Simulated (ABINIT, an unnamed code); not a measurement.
# AlGaAs2 (zincblende [001] superlattice) (P-4m2): bands and cutoff in G0W0 with ABINIT, part 2 of 2

Aim: raise bands and screening cutoff together for AlGaAs2 (zincblende [001] superlattice) (P-4m2) and follow gap.

ABINIT 10.8.3; PBEsol and many-body steps on it, plane waves. Known limits of the many-body steps: not at the basis limit; no spin-orbit coupling; coarse k mesh.

So far. Step 3 (Screening, 4×4×1 mesh, 106 bands, screening to 76.2 eV): Local fields lower ε∞ by 8 %. On a Γ-centred mesh this coarse the value itself is usually too large, while a short band sum pulls it down. Step 4 (106 bands, 76.2 eV): The gap on the mesh goes from 1.05 eV to 1.50 eV, a correction of +0.44 eV.

The structure was built from a prototype and need not be the compound's stable phase.

### 6. 188 bands, 141.5 eV

This step: G0W0 on PBEsol, plane waves, norm-conserving pseudopotentials.

Input file run.abi:

```
acell 3*1.0 Angstrom
rprim 
  4.012070640132 0.000000000000 0.000000000000
  0.000000000000 4.012070640132 0.000000000000
  0.000000000000 0.000000000000 11.307870973057
ntypat 3
znucl 31 33 13
natom 8
typat 1 2 1 2 3 2 3 2
xred 
  0.000000000000 0.000000000000 0.062888263453
  0.500000000000 0.000000000000 0.187500000000
  0.500000000000 0.500000000000 0.312111736547
  0.000000000000 0.500000000000 0.437186699053
  0.000000000000 0.000000000000 0.562163356889
  0.500000000000 0.000000000000 0.687500000000
  0.500000000000 0.500000000000 0.812836643111
  0.000000000000 0.500000000000 0.937813300947
pp_dirpath "pseudos"
pseudos "Ga.upf, As.upf, Al.upf"
ecut 45
ngkpt 4 4 1
nshiftk 1
shiftk 0 0 0
kptopt 1
chksymbreak 0
istwfk *1
occopt 1
irdwfk 1
optdriver 4
nband 188
gwcalctyp 0
ecutsigx 45
symsigma 1
nkptgw 1
kptgw 
  0.0000000000 0.0000000000 0.0000000000
bdgw 
  69 72
ecuteps 5.2
irdscr 1
ppmodel 1
indata_prefix "in"
outdata_prefix "out"
tmpdata_prefix "tmp"
```

Started as:

```sh
OMP_NUM_THREADS=1 mpirun -n 4 abinit run.abi > log
```

Numbers of over 12 decimals in the logs are rounded to 6 here.

The log of the run:

```text
.Version 10.8.3 of ABINIT. v10.8.2 released Aug 2026.

 Symmetries : space group P-4 m 2 (#115); Bravais tP (primitive tetrag.)
[... echo of the input left out ...]
== DATASET  1 ==================================================================
-   mpi_nproc: 4, omp_nthreads: 1 (-1 if OMP is not activated)

--- !DatasetInfo
iteration_state: {dtset: 1, }
dimensions: {natom: 8, nkpt: 6, mband: 188, nsppol: 1, nspinor: 1, nspden: 1, mpw: 17765, }
cutoff_energies: {ecut:  45.0, pawecutdg:  -1.0, }
electrons: {nelect:   1.40000000E+02, charge:   0.00000000E+00, occopt:   1.00000000E+00, tsmear:   1.00000000E-02, }

 SIGMA: Calculation of the GW corrections

 Based on a program developped by R.W. Godby, V. Olevano, G. Onida, and L. Reining.
 Incorporated in ABINIT by V. Olevano, G.-M. Rignanese, and M. Torrent.
.Using double precision arithmetic ; gwpc =  8

[... cell and pseudopotentials left out ...]
--------------------------------------------------------------------------------

 ==== K-mesh for the wavefunctions ====
 Number of points in the irreducible wedge :     6
[... list of points left out ...]
 Together with  8 symmetry operations and time-reversal symmetry
 yields    16 points in the full Brillouin Zone.

 ==== Q-mesh for screening function ====
 Number of points in the irreducible wedge :     6
[... list of points left out ...]
 Together with  8 symmetry operations and time-reversal symmetry
 yields    16 points in the full Brillouin Zone.

 vcoul_init : cutoff-mode = AUXILIARY_FUNCTION
 q-points for optical limit:   1
     1)      0.000010    0.000020    0.000030
 setmesh: FFT mesh size selected  =    54x   54x  144
          total number of points  =       419904

 Number of electrons calculated from density =  140.0000; Expected =  140.0000
[...]
number of k-points in IBZ                           6
 number of q-points in IBZ                           6
 number of symmetry operations                       8
 number of k-points in BZ                           16
 number of q-points in BZ                           16
 number of frequencies for dSigma/dE                 9
 frequency step for dSigma/dE [eV]                0.25
 number of omega for Sigma on real axis              0
 max omega for Sigma on real axis  [eV]           0.00
 zcut for avoiding poles [eV]                     0.10

 EPSILON^-1 parameters (SCR file):
 dimension of the eps^-1 matrix on file            689
 dimension of the eps^-1 matrix used               689
 number of plane-waves for wavefunctions         17765
 number of bands                                   188
 number of q-points in IBZ                           6
 number of frequencies                               2
 number of real frequencies                          1
 number of imag frequencies                          1

 matrix elements of self-energy operator (all in [eV])

 Perturbative Calculation

--- !SelfEnergy_ee
iteration_state: {dtset: 1, }
kpoint     : [   0.000,    0.000,    0.000, ]
spin       : 1
KS_gap     :    1.055
QP_gap     :    1.726
Delta_QP_KS:    0.671
data: !SigmaeeData |
     Band     E0 <VxcDFT>   SigX SigC(E0)      Z dSigC/dE  Sig(E)    E-E0       E
       69   5.075 -13.777 -15.384   1.702   0.789  -0.268 -13.703   0.075   5.150
       70   5.075 -13.777 -15.384   1.702   0.789  -0.268 -13.703   0.075   5.150
       71   6.130 -13.319  -9.260  -3.122   0.796  -0.256 -12.573   0.746   6.876
       72   6.394  -9.397  -5.538  -3.482   0.803  -0.246  -9.094   0.303   6.697

== END DATASET(S) ==============================================================
================================================================================

 -outvars: echo values of variables after computation  --------
           etotal      0.0000000000E+00
            nband         188
             nkpt           6
          spgroup         115
 [... the other variables as echoed above ...]

 Calculation completed.
```

This step gave:

```
G0W0 gap on the points computed              : 1.547 eV
starting gap on the mesh                     : 1.055 eV
k of the valence top                         : 0, 0, 0
k of the conduction bottom                   : 0, 0, 0
Z at the valence top                         : 0.789
Z at the conduction bottom                   : 0.803
least direct G0W0 gap on the computed points : 1.547 eV
```

Against G0W0 in ABINIT (4×4×1 mesh, 106 bands, screening to 76.2 eV, Godby-Needs plasmon pole), the gap moves by +0.050 eV.

### 7. Screening, 4×4×1 mesh, 360 bands, screening to 217.7 eV

This step: RPA screening on PBEsol, plane waves, norm-conserving pseudopotentials.

run.abi: that of step 6 with these lines changed.

```diff
@@ -29,15 +29,8 @@
 irdwfk 1
-optdriver 4
-nband 188
-gwcalctyp 0
-ecutsigx 45
-symsigma 1
-nkptgw 1
-kptgw 
-  0.0000000000 0.0000000000 0.0000000000
-bdgw 
-  69 72
-ecuteps 5.2
-irdscr 1
-ppmodel 1
+optdriver 3
+nband 360
+ecuteps 8
+inclvkb 2
+awtr 1
+symchi 1
 indata_prefix "in"
```

The log of the run:

```text
.Version 10.8.3 of ABINIT. v10.8.2 released Aug 2026.

 Symmetries : space group P-4 m 2 (#115); Bravais tP (primitive tetrag.)
[... echo of the input left out ...]
== DATASET  1 ==================================================================
-   mpi_nproc: 4, omp_nthreads: 1 (-1 if OMP is not activated)

--- !DatasetInfo
iteration_state: {dtset: 1, }
dimensions: {natom: 8, nkpt: 6, mband: 360, nsppol: 1, nspinor: 1, nspden: 1, mpw: 17765, }
cutoff_energies: {ecut:  45.0, pawecutdg:  -1.0, }
[...]
--------------------------------------------------------------------------------
[... chi0 elements left out ...]
 For q-point:  0.000010 0.000020 0.000030
  dielectric constant =  24.2999
  dielectric constant without local fields =  26.2294

  Average fulfillment of the sum rule on Im[epsilon] for q-point    1 :     36.53  [%]
[... wings left out ...]
  q-point number  2        q = ( 0.250000, 0.000000, 0.000000) [r.l.u.]
--------------------------------------------------------------------------------
[... chi0 elements left out ...]
  Average fulfillment of the sum rule on Im[epsilon] for q-point    2 :     37.45  [%]

 [... 4 further q-points ...]
```

This step gave:

```
ε∞ with local fields, on this mesh, along the program's q direction : 24.30
the same without local fields                                       : 26.23
plasma frequency                                                    : 32.57 eV
plane waves in the screening matrix                                 : 1359
```

### 8. 360 bands, 217.7 eV

This step: G0W0 on PBEsol, plane waves, norm-conserving pseudopotentials.

run.abi: that of step 7 with these lines changed.

```diff
@@ -29,8 +29,15 @@
 irdwfk 1
-optdriver 3
+optdriver 4
 nband 360
+gwcalctyp 0
+ecutsigx 45
+symsigma 1
+nkptgw 1
+kptgw 
+  0.0000000000 0.0000000000 0.0000000000
+bdgw 
+  69 72
 ecuteps 8
-inclvkb 2
-awtr 1
-symchi 1
+irdscr 1
+ppmodel 1
 indata_prefix "in"
```

The log of the run:

```text
.Version 10.8.3 of ABINIT. v10.8.2 released Aug 2026.

 Symmetries : space group P-4 m 2 (#115); Bravais tP (primitive tetrag.)
[... echo of the input left out ...]
== DATASET  1 ==================================================================
-   mpi_nproc: 4, omp_nthreads: 1 (-1 if OMP is not activated)

--- !DatasetInfo
iteration_state: {dtset: 1, }
dimensions: {natom: 8, nkpt: 6, mband: 360, nsppol: 1, nspinor: 1, nspden: 1, mpw: 17765, }
cutoff_energies: {ecut:  45.0, pawecutdg:  -1.0, }
[...]
70   5.075 -13.777 -15.384   1.248   0.789  -0.268 -14.060  -0.283   4.792
       71   6.130 -13.319  -9.260  -3.544   0.795  -0.257 -12.909   0.409   6.539
       72   6.394  -9.397  -5.538  -3.754   0.803  -0.245  -9.312   0.085   6.478

== END DATASET(S) ==============================================================
================================================================================

 -outvars: echo values of variables after computation  --------
           etotal      0.0000000000E+00
            nband         360
             nkpt           6
          spgroup         115
 [... the other variables as echoed above ...]

 Calculation completed.
```

This step gave:

| Item | Value |
| --- | --- |
| G0W0 gap on the points computed | 1.686 eV |
| starting gap on the mesh | 1.055 eV |
| k of the valence top | 0, 0, 0 |
| k of the conduction bottom | 0, 0, 0 |
| least direct G0W0 gap on the computed points | 1.686 eV |

Against G0W0 in ABINIT (4×4×1 mesh, 188 bands, screening to 141.5 eV, Godby-Needs plasmon pole), the gap moves by +0.139 eV.

### 9. The runs together

```csv
run,mesh,bands,screening cutoff (eV),DFT gap (eV),gap on the mesh (eV),direct (eV),ε∞ used
"106 bands, 76.2 eV",4×4×1,106,76.2,1.055,1.497,1.497,24.09
"188 bands, 141.5 eV",4×4×1,188,141.5,1.055,1.547,1.547,24.20
"360 bands, 217.7 eV",4×4×1,360,217.7,1.055,1.686,1.686,24.30
```

### 10. Results

- 106 bands, 76.2 eV: 1.497 eV
- 188 bands, 141.5 eV: 1.547 eV
- 360 bands, 217.7 eV: 1.686 eV
- known limits: not at the basis limit; no spin-orbit coupling; coarse k mesh

In words: From the first rung to the last the gap moves by +0.19 eV. The steps are not yet shrinking, so no limit is drawn. In the G0W0 runs levels were corrected at 1 k point alone, so a gap called «on the mesh» is the least over those, and an edge elsewhere would be missed. The 4×4×1 mesh is coarse for this cell, which bears on the long-range parts of exchange and screening. The many-body steps are scalar-relativistic: spin-orbit coupling is not in them.

[Paths, hosts, dates, memory and timing lines, banners, echoed tables and standing remarks are left out of the program output.]

[Logs are printed without paths, hosts, clocks, repeated set-up lines and the standing remarks that a program may print on its own settings, such as how far it seeks lower states.]

[Runs of the session that timed out or met a known fault of the program may be left out.]

[Hosts, paths, dates, database ids (printed as entryN), source tags and the programs' standing remarks are cut or masked in the printed files.]

[G0W0 gaps are taken among the corrected bands and points alone; a level outside them can change the order at an edge.]

[Where the unnamed code stands beside ABINIT at settings called matched, ABINIT's density can come from a denser mesh and the files from another edition; pairs whose starting gaps differed by over 0.03 eV were left out, so agreement reads better than it is.]
